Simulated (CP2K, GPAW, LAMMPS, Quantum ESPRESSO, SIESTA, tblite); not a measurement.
# CP2K runs on glassy 62P2O5-33BaO-4SnO2 (mol %) (124 atoms), part 2 of 3

How do the settings of CP2K change the result for glassy 62P2O5-33BaO-4SnO2 (mol %) (124 atoms)? A plane-wave run serves as the yardstick.

Program: CP2K 2026.2; the method stands at each step. Banners, paths, timers and routine set-up lines are dropped from the logs unmarked, and long logs keep their key lines alone; longer cuts are marked.

So far. Step 2 (PBE, DZVP-MOLOPT-SR, 600/50 Ry, diagonalisation): Forces lie 12 % from the reference's.

**3. PBE, SZV-MOLOPT-SR, 600/50 Ry, OT DIIS**

Method: Kohn-Sham DFT, PBE, GTH-PBE pseudopotentials, Gaussian and plane waves, SZV-MOLOPT-SR-GTH, orbital transformation.

File input.inp:

```
&GLOBAL
  PROJECT cell
  RUN_TYPE ENERGY_FORCE
  PRINT_LEVEL LOW
&END GLOBAL
&FORCE_EVAL
  METHOD QS
  STRESS_TENSOR ANALYTICAL
  &DFT
    BASIS_SET_FILE_NAME BASIS_MOLOPT
    POTENTIAL_FILE_NAME GTH_POTENTIALS
    &MGRID
      CUTOFF 600
      REL_CUTOFF 50
      NGRIDS 5
    &END MGRID
    &QS
      EPS_DEFAULT 1.0E-12
    &END QS
    &SCF
      SCF_GUESS ATOMIC
      EPS_SCF 1.0E-06
      MAX_SCF 30
      &OT
        MINIMIZER DIIS
        PRECONDITIONER FULL_ALL
        ENERGY_GAP 0.001
      &END OT
      &OUTER_SCF
        EPS_SCF 1.0E-06
        MAX_SCF 8
      &END OUTER_SCF
      &PRINT
        &RESTART OFF
        &END RESTART
      &END PRINT
    &END SCF
    &XC
      &XC_FUNCTIONAL PBE
      &END XC_FUNCTIONAL
    &END XC
    &PRINT
      &MULLIKEN ON
      &END MULLIKEN
      &HIRSHFELD ON
        SHAPE_FUNCTION DENSITY
      &END HIRSHFELD
      &MO_CUBES
        NHOMO 1
        NLUMO 4
        WRITE_CUBE F
      &END MO_CUBES
    &END PRINT
  &END DFT
  &SUBSYS
    &CELL
      A 12.21316 0.00000 0.00000
      B 0.00000 12.21316 0.00000
      C 0.00000 0.00000 12.21316
    &END CELL
    &TOPOLOGY
      COORD_FILE_NAME structure.xyz
      COORD_FILE_FORMAT XYZ
    &END TOPOLOGY
    &KIND P
      BASIS_SET SZV-MOLOPT-SR-GTH-q5
      POTENTIAL GTH-PBE-q5
    &END KIND
    &KIND Ba
      BASIS_SET SZV-MOLOPT-SR-GTH-q10
      POTENTIAL GTH-PBE-q10
    &END KIND
    &KIND Sn
      BASIS_SET SZV-MOLOPT-SR-GTH-q4
      POTENTIAL GTH-PBE-q4
    &END KIND
    &KIND O
      BASIS_SET SZV-MOLOPT-SR-GTH-q6
      POTENTIAL GTH-PBE-q6
    &END KIND
  &END SUBSYS
  &PRINT
    &FORCES ON
    &END FORCES
    &STRESS_TENSOR ON
    &END STRESS_TENSOR
  &END PRINT
&END FORCE_EVAL
```

File structure.xyz:

```xyz
124

P 7.83596 9.85162 6.97249
P 5.46270 3.48735 7.17804
P 0.51686 2.60018 10.70789
P 10.05167 5.52487 6.98886
P 4.01825 8.06044 7.46969
P 8.35331 1.67565 1.33246
P 2.71804 10.64072 0.91562
P 2.69129 4.56736 6.50351
P 10.53813 3.65735 1.98720
P 1.61934 12.08419 9.49842
P 12.18519 11.86264 1.70239
P 6.32226 7.62345 5.49812
P 9.31107 4.99372 10.00514
P 1.11921 7.00730 3.45974
P 7.92549 2.27983 10.52323
P 10.28165 1.48121 6.57886
P 3.98662 5.87917 11.25406
P 3.19643 5.31798 2.01908
P 3.97416 1.17527 1.26357
P 2.24234 8.53700 10.99649
[... 100 atom lines left out ...]
O 11.22841 4.83092 6.33619
O 6.15580 8.15375 4.10631
O 7.91559 3.14941 4.77693
O 7.96078 1.12923 9.58000
```

Launch:

```sh
$ OMP_NUM_THREADS=2 cp2k.psmp -i input.inp > output.txt
```

Numbers of over 12 decimals in the logs are rounded to 6 here.

The log of the run:

```text
CP2K| version string:                                       CP2K version 2026.2
 CP2K| Input file name                                                 input.inp
 GLOBAL| Basis set file name                                        BASIS_MOLOPT
 GLOBAL| Potential file name                                      GTH_POTENTIALS
 GLOBAL| Run type                                                   ENERGY_FORCE
 GLOBAL| Total number of message passing processes                             1
 GLOBAL| Number of threads for this process                                    2
 TOTAL NUMBERS AND MAXIMUM NUMBERS
  Total number of            - Atomic kinds:                                   4
                             - Atoms:                                        124
[... lines left out ...]
 Number of electrons:                                                        744
[... lines left out ...]
  Step     Update method    Convergence         Total energy    Change
[... lines left out ...]
  Total energy:                                             -1755.627991
[... lines left out ...]
  Step     Update method    Convergence         Total energy    Change
[... lines left out ...]
  *** SCF run converged in    26 steps ***
[... lines left out ...]
  Total energy:                                             -1755.760240
[... lines left out ...]
  outer SCF loop converged in   2 iterations or   56 steps
[... lines left out ...]
  Total Charge                                                           -0.000
 !-----------------------------------------------------------------------------!
  Eigenvalues of the occupied subspace spin            1
      -0.91704725     -0.91144866     -0.90862215     -0.90312039
      -0.89308197     -0.89067242     -0.88787395     -0.87069787
      -0.75766607     -0.75191747     -0.74615669     -0.74090353
[...]
0.23950925      0.24200388      0.24302571      0.24452927
 Fermi Energy [eV] :    6.653980
  Using OT eigensolver for additional unoccupied orbitals spin            1
  Lowest Eigenvalues of the unoccupied subspace spin            1
 OT| Eigensolver reached convergence in 61 iterations
       0.24722339      0.27980805      0.30312609      0.30755105
 HOMO - LUMO gap [eV] :    0.073311
 ENERGY| Total FORCE_EVAL ( QS ) energy [hartree]          -1755.760240
 FORCES| Atomic forces [hartree/bohr]
 FORCES|   Atom     x               y               z               |f|
 FORCES|      1  1.13999075E-03  4.70142351E-04  1.31968216E-02   1.32543092E-02
 FORCES|      2  3.30176421E-02 -2.46154122E-02  9.07883097E-02   9.96925292E-02
 FORCES|      3  2.70537423E-02 -2.39722088E-02  4.09579230E-03   3.63778405E-02
[...]
FORCES|    123  3.84693948E-02  7.13783676E-02 -9.04851719E-03   8.15882428E-02
 FORCES|    124  5.84571869E-03 -1.24631148E-01 -1.16874479E-01   1.70958297E-01
 FORCES| Sum    -9.72458578E-03 -1.62001928E-02  3.18219679E-03
 FORCES| Total atomic force                                       1.91609027E-02
 STRESS| Analytical stress tensor [bar]
 STRESS|                        x                   y                   z
 STRESS|      x        4.47500973640E+05  -1.18554172885E+04   2.94167690704E+02
 STRESS|      y       -1.18554172885E+04   4.28255979245E+05   2.40735304432E+03
 STRESS|      z        2.94167690704E+02   2.40735304432E+03   4.33672823863E+05
 STRESS| 1/3 Trace                                             4.36476592249E+05
```

Hardware: 2 threads of Arm Neoverse V1, shared host.

Numbers from this run, and their distance from the reference:

* r.m.s. force component: 3.713 eV/Å
* r.m.s. difference of force components: 3081 meV/Å
* longest difference of force vectors: 10910 meV/Å
* force difference over r.m.s. force: 203.2 %
* slope of forces against the reference's: 1.433
* correlation of force components: 0.5854
* gap (highest filled to lowest empty level): 0.0733 eV
* gap difference: -1.127 eV
* pressure: 43.65 GPa
* pressure difference: 40.32 GPa

This is a coarse setting, run to see what it loses.

Against the first run (12 %), the force difference from the reference is 203 % (56 SCF steps against 17).

The forces add up to 0.99 eV/Å instead of zero, usually a sign of too coarse a grid.

**4. PBE, DZVP-MOLOPT-SR, 600/50 Ry, TRS4 filter 1e-06, SCF 1e-06**

Method: Kohn-Sham DFT, PBE, GTH-PBE pseudopotentials, Gaussian and plane waves, DZVP-MOLOPT-SR-GTH, linear-scaling purification of the density matrix.

File input.inp:

```
&GLOBAL
  PROJECT cell
  RUN_TYPE ENERGY_FORCE
  PRINT_LEVEL LOW
&END GLOBAL
&FORCE_EVAL
  METHOD QS
  STRESS_TENSOR ANALYTICAL
  &DFT
    BASIS_SET_FILE_NAME BASIS_MOLOPT
    POTENTIAL_FILE_NAME GTH_POTENTIALS
    &MGRID
      CUTOFF 600
      REL_CUTOFF 50
      NGRIDS 5
    &END MGRID
    &QS
      EPS_DEFAULT 1.0E-10
      LS_SCF T
    &END QS
    &LS_SCF
      PURIFICATION_METHOD TRS4
      EPS_FILTER 1.0E-06
      EPS_SCF 1.0E-06
      MAX_SCF 60
      S_PRECONDITIONER ATOMIC
      MIXING_FRACTION 0.45
      REPORT_ALL_SPARSITIES F
    &END LS_SCF
    &XC
      &XC_FUNCTIONAL PBE
      &END XC_FUNCTIONAL
    &END XC
    &PRINT
      &MULLIKEN ON
      &END MULLIKEN
    &END PRINT
  &END DFT
  &SUBSYS
    &CELL
      A 12.21316 0.00000 0.00000
      B 0.00000 12.21316 0.00000
      C 0.00000 0.00000 12.21316
    &END CELL
    &TOPOLOGY
      COORD_FILE_NAME structure.xyz
      COORD_FILE_FORMAT XYZ
    &END TOPOLOGY
    &KIND P
      BASIS_SET DZVP-MOLOPT-SR-GTH-q5
      POTENTIAL GTH-PBE-q5
    &END KIND
    &KIND Ba
      BASIS_SET DZVP-MOLOPT-SR-GTH-q10
      POTENTIAL GTH-PBE-q10
    &END KIND
    &KIND Sn
      BASIS_SET DZVP-MOLOPT-SR-GTH-q4
      POTENTIAL GTH-PBE-q4
    &END KIND
    &KIND O
      BASIS_SET DZVP-MOLOPT-SR-GTH-q6
      POTENTIAL GTH-PBE-q6
    &END KIND
  &END SUBSYS
  &PRINT
    &FORCES ON
    &END FORCES
    &STRESS_TENSOR ON
    &END STRESS_TENSOR
  &END PRINT
&END FORCE_EVAL
```

structure.xyz is that of step 3.

Launch:

```sh
$ OMP_NUM_THREADS=1 mpirun -np 4 cp2k.psmp -i input.inp > output.txt
```

The log of the run:

```text
CP2K| version string:                                       CP2K version 2026.2
 CP2K| Input file name                                                 input.inp
 GLOBAL| Basis set file name                                        BASIS_MOLOPT
 GLOBAL| Potential file name                                      GTH_POTENTIALS
 GLOBAL| Run type                                                   ENERGY_FORCE
 GLOBAL| Total number of message passing processes                             4
 GLOBAL| Number of threads for this process                                    1
 TOTAL NUMBERS AND MAXIMUM NUMBERS
  Total number of            - Atomic kinds:                                   4
                             - Atoms:                                        124
[... lines left out ...]
 Re-scaling the density matrix to get the right number of electrons
[... lines left out ...]
 SCF run converged in    12 steps.
 !-----------------------------------------------------------------------------!
                     Mulliken Population Analysis
 #  Atom  Element  Kind  Atomic population                           Net charge
       1     P        1          4.336491                              0.663509
       2     P        1          4.325514                              0.674486
       3     P        1          4.256461                              0.743539
[...]
123     O        4          6.280695                             -0.280695
     124     O        4          6.437801                             -0.437801
 # Total charge                            743.999990                  0.000010
 !-----------------------------------------------------------------------------!
 ENERGY| Total FORCE_EVAL ( QS ) energy [hartree]          -1770.620814
 FORCES| Atomic forces [hartree/bohr]
 FORCES|   Atom     x               y               z               |f|
 FORCES|      1 -1.97096847E-03  2.29060655E-02 -2.29967989E-02   3.25180767E-02
 FORCES|      2  4.74762796E-02 -4.11403619E-02  1.24287936E-01   1.39262406E-01
 FORCES|      3 -2.10719422E-02 -4.76170958E-02  1.30874262E-02   5.36907374E-02
[...]
FORCES|    123  2.28031872E-02  4.03277530E-02 -8.85842310E-03   4.71676231E-02
 FORCES|    124  6.71237731E-03  1.87459367E-02 -4.47345755E-03   2.04077920E-02
 FORCES| Sum    -8.89544111E-03 -1.40830472E-02  3.89399166E-03
 FORCES| Total atomic force                                       1.71062638E-02
 STRESS| Analytical stress tensor [bar]
 STRESS|                        x                   y                   z
 STRESS|      x        4.80075867192E+04  -7.45130992453E+03  -1.46278274005E+04
 STRESS|      y       -7.45130992453E+03   4.15367907813E+04   4.31758619828E+03
 STRESS|      z       -1.46278274005E+04   4.31758619828E+03   3.32895050140E+04
 STRESS| 1/3 Trace                                             4.09446275048E+04
```

Against the reference:

```
r.m.s. force component                          : 1.629 eV/Å
r.m.s. difference of force components           : 236.9 meV/Å
longest difference of force vectors             : 1633 meV/Å
force difference over r.m.s. force              : 15.62 %
slope of forces against the reference's         : 1.065
correlation of force components                 : 0.9912
pressure                                        : 4.095 GPa
pressure difference                             : 0.7705 GPa
energy less the same-level run's                : 0.3136 meV/atom
r.m.s. force difference from the same-level run : 93.04 meV/Å
```

Against the first run (12 %), the force difference from the reference is 16 %.

The forces add up to 0.88 eV/Å instead of zero, usually a sign of too coarse a grid.

**5. PBE, DZVP-MOLOPT-SR, 600/50 Ry, TRS4 filter 1e-05, SCF 1e-06**

Method: Kohn-Sham DFT, PBE, GTH-PBE pseudopotentials, Gaussian and plane waves, DZVP-MOLOPT-SR-GTH, linear-scaling purification of the density matrix.

input.inp: that of step 4 with these lines changed.

```diff
@@ -22,3 +22,3 @@
       PURIFICATION_METHOD TRS4
-      EPS_FILTER 1.0E-06
+      EPS_FILTER 1.0E-05
       EPS_SCF 1.0E-06
@@ -44,6 +44,5 @@
     &END CELL
-    &TOPOLOGY
-      COORD_FILE_NAME structure.xyz
-      COORD_FILE_FORMAT XYZ
-    &END TOPOLOGY
+    &COORD
+[... 124 atom lines left out: the same atoms as in the first run ...]
+    &END COORD
     &KIND P
```

The log of the run:

```text
CP2K| version string:                                       CP2K version 2026.2
 CP2K| Input file name                                                 input.inp
 GLOBAL| Basis set file name                                        BASIS_MOLOPT
 GLOBAL| Potential file name                                      GTH_POTENTIALS
 GLOBAL| Run type                                                   ENERGY_FORCE
 GLOBAL| Total number of message passing processes                             4
 GLOBAL| Number of threads for this process                                    1
[... lines left out ...]
 Re-scaling the density matrix to get the right number of electrons
[... lines left out ...]
 SCF run converged in    12 steps.
[... lines left out ...]
     124     O        4          6.437268                             -0.437268
 # Total charge                            744.000222                 -0.000222
 !-----------------------------------------------------------------------------!
 ENERGY| Total FORCE_EVAL ( QS ) energy [hartree]          -1770.620498
 FORCES| Atomic forces [hartree/bohr]
 FORCES|   Atom     x               y               z               |f|
 FORCES|      1 -1.82366133E-03  2.29563259E-02 -2.30823921E-02   3.26054514E-02
 FORCES|      2  4.75136167E-02 -4.14665827E-02  1.24085295E-01   1.39191170E-01
 FORCES|      3 -2.14575098E-02 -4.77467861E-02  1.28477729E-02   5.39003301E-02
[...]
FORCES|    123  2.28184747E-02  4.02448876E-02 -8.90944711E-03   4.71138197E-02
 FORCES|    124  6.73621718E-03  1.91871073E-02 -4.23404052E-03   2.07713459E-02
 FORCES| Sum    -8.89308627E-03 -1.40814320E-02  3.89630240E-03
 FORCES| Total atomic force                                       1.71042358E-02
 STRESS| Analytical stress tensor [bar]
 STRESS|                        x                   y                   z
 STRESS|      x        4.82115563182E+04  -7.44276613635E+03  -1.46126082190E+04
 STRESS|      y       -7.44276613635E+03   4.15959834999E+04   4.27569629469E+03
 STRESS|      z       -1.46126082190E+04   4.27569629469E+03   3.33584388765E+04
 STRESS| 1/3 Trace                                             4.10553262316E+04
```

Against the reference:

- r.m.s. force component: 1.63 eV/Å
- r.m.s. difference of force components: 240 meV/Å
- longest difference of force vectors: 1658 meV/Å
- force difference over r.m.s. force: 15.83 %
- slope of forces against the reference's: 1.065
- correlation of force components: 0.991
- pressure: 4.106 GPa
- pressure difference: 0.7815 GPa
- energy less the same-level run's: 0.383 meV/atom
- r.m.s. force difference from the same-level run: 96.78 meV/Å

Against the first run (12 %), the force difference from the reference is 16 %.

The forces add up to 0.88 eV/Å instead of zero, usually a sign of too coarse a grid.

**6. PBE, DZVP-MOLOPT-SR, 600/70 Ry, OT DIIS**

Method: Kohn-Sham DFT, PBE, GTH-PBE pseudopotentials, Gaussian and plane waves, DZVP-MOLOPT-SR-GTH, orbital transformation.

input.inp: that of step 5 with these lines changed.

```diff
@@ -13,3 +13,3 @@
       CUTOFF 600
-      REL_CUTOFF 50
+      REL_CUTOFF 70
       NGRIDS 5
@@ -17,14 +17,22 @@
     &QS
-      EPS_DEFAULT 1.0E-10
-      LS_SCF T
+      EPS_DEFAULT 1.0E-12
     &END QS
-    &LS_SCF
-      PURIFICATION_METHOD TRS4
-      EPS_FILTER 1.0E-05
+    &SCF
+      SCF_GUESS ATOMIC
       EPS_SCF 1.0E-06
-      MAX_SCF 60
-      S_PRECONDITIONER ATOMIC
-      MIXING_FRACTION 0.45
-      REPORT_ALL_SPARSITIES F
-    &END LS_SCF
+      MAX_SCF 30
+      &OT
+        MINIMIZER DIIS
+        PRECONDITIONER FULL_ALL
+        ENERGY_GAP 0.001
+      &END OT
+      &OUTER_SCF
+        EPS_SCF 1.0E-06
+        MAX_SCF 8
+      &END OUTER_SCF
+      &PRINT
+        &RESTART OFF
+        &END RESTART
+      &END PRINT
+    &END SCF
     &XC
@@ -36,2 +44,10 @@
       &END MULLIKEN
+      &HIRSHFELD ON
+        SHAPE_FUNCTION DENSITY
+      &END HIRSHFELD
+      &MO_CUBES
+        NHOMO 1
+        NLUMO 4
+        WRITE_CUBE F
+      &END MO_CUBES
     &END PRINT
@@ -45,3 +61,28 @@
     &COORD
-[... 124 atom lines left out: the same atoms as in the first run ...]
+      SCALED
+      P 0.64160 0.80664 0.57090
+      P 0.44728 0.28554 0.58773
+      P 0.04232 0.21290 0.87675
+      P 0.82302 0.45237 0.57224
+      P 0.32901 0.65998 0.61161
+      P 0.68396 0.13720 0.10910
+      P 0.22255 0.87125 0.07497
+      P 0.22036 0.37397 0.53250
+      P 0.86285 0.29946 0.16271
+      P 0.13259 0.98944 0.77772
+      P 0.99771 0.97130 0.13939
+      P 0.51766 0.62420 0.45018
+      P 0.76238 0.40888 0.81921
+      P 0.09164 0.57375 0.28328
+      P 0.64893 0.18667 0.86163
+      P 0.84185 0.12128 0.53867
+      P 0.32642 0.48138 0.92147
+      P 0.26172 0.43543 0.16532
+      P 0.32540 0.09623 0.10346
+      P 0.18360 0.69900 0.90038
+[... 100 atom lines left out ...]
+      O 0.91937 0.39555 0.51880
+      O 0.50403 0.66762 0.33622
+      O 0.64812 0.25787 0.39113
+      O 0.65182 0.09246 0.78440
     &END COORD
```

The log of the run:

```text
CP2K| version string:                                       CP2K version 2026.2
 CP2K| Input file name                                                 input.inp
 GLOBAL| Basis set file name                                        BASIS_MOLOPT
 GLOBAL| Potential file name                                      GTH_POTENTIALS
 GLOBAL| Run type                                                   ENERGY_FORCE
 GLOBAL| Total number of message passing processes                             4
 GLOBAL| Number of threads for this process                                    1
[... lines left out ...]
 Number of electrons:                                                        744
[... lines left out ...]
  Step     Update method    Convergence         Total energy    Change
[... lines left out ...]
  Total energy:                                             -1770.618969
[... lines left out ...]
  Step     Update method    Convergence         Total energy    Change
[... lines left out ...]
  *** SCF run converged in     6 steps ***
[... lines left out ...]
  Total energy:                                             -1770.622241
[... lines left out ...]
  outer SCF loop converged in   2 iterations or   36 steps
[... lines left out ...]
 Fermi Energy [eV] :    4.318976
  Using OT eigensolver for additional unoccupied orbitals spin            1
  Lowest Eigenvalues of the unoccupied subspace spin            1
 OT| Eigensolver reached convergence in 203 iterations
       0.18842990      0.20417726      0.22623138      0.23563501
 HOMO - LUMO gap [eV] :    0.808462
 ENERGY| Total FORCE_EVAL ( QS ) energy [hartree]          -1770.622241
 FORCES| Atomic forces [hartree/bohr]
 FORCES|   Atom     x               y               z               |f|
 FORCES|      1 -1.63251036E-03  2.29045027E-02 -2.13924440E-02   3.13834031E-02
 FORCES|      2  4.80784964E-02 -3.64416350E-02  1.29720986E-01   1.43063163E-01
 FORCES|      3 -1.95158475E-02 -4.66987520E-02  1.49860816E-02   5.27846984E-02
[...]
FORCES|    123  2.26048850E-02  4.02254058E-02 -8.61193118E-03   4.69385711E-02
 FORCES|    124  6.80696833E-03  1.71442674E-02 -5.12885997E-03   1.91459115E-02
 FORCES| Sum    -8.87582615E-03 -1.41013731E-02  3.91378105E-03
 FORCES| Total atomic force                                       1.71156856E-02
 STRESS| Analytical stress tensor [bar]
 STRESS|                        x                   y                   z
 STRESS|      x        4.56812594829E+04  -7.62433258363E+03  -1.43217350032E+04
 STRESS|      y       -7.62433258363E+03   3.99492388246E+04   4.01481114820E+03
 STRESS|      z       -1.43217350032E+04   4.01481114820E+03   3.28578506202E+04
 STRESS| 1/3 Trace                                             3.94961163092E+04
```

Compared with the plane-wave run:

```yaml
r_m_s_force_component: 1.604 eV/Å
r_m_s_difference_of_force_components: 189.4 meV/Å
longest_difference_of_force_vectors: 935.7 meV/Å
force_difference_over_r_m_s_force: 12.49 %
slope_of_forces_against_the_reference_s: 1.052
correlation_of_force_components: 0.9942
spacing_of_highest_filled_and_lowest_empty_level: 0.8085 eV
gap_difference: -0.3913 eV
pressure: 3.95 GPa
pressure_difference: 0.6256 GPa
energy_less_the_same_level_run_s: 0.0005 meV/atom
r_m_s_force_difference_from_the_same_level_run: 0.383 meV/Å
```

Against the first run (12 %), the force difference from the reference is 12 % (36 SCF steps against 17).

The forces add up to 0.88 eV/Å instead of zero, usually a sign of too coarse a grid.

[end of part 2 of 3]

[Also dropped from logs without a mark: logging warnings of Python, and SIESTA's first energy breakdown and zero terms.]

[Logs are printed without paths, hosts, clocks, repeated set-up lines and the standing remarks that a program may print on its own settings, such as how far it seeks lower states.]

[Hosts, paths, dates, database ids (printed as entryN), source tags and the programs' standing remarks are cut or masked in the printed files.]

[This study's Quantum ESPRESSO runs used version 7.5.]
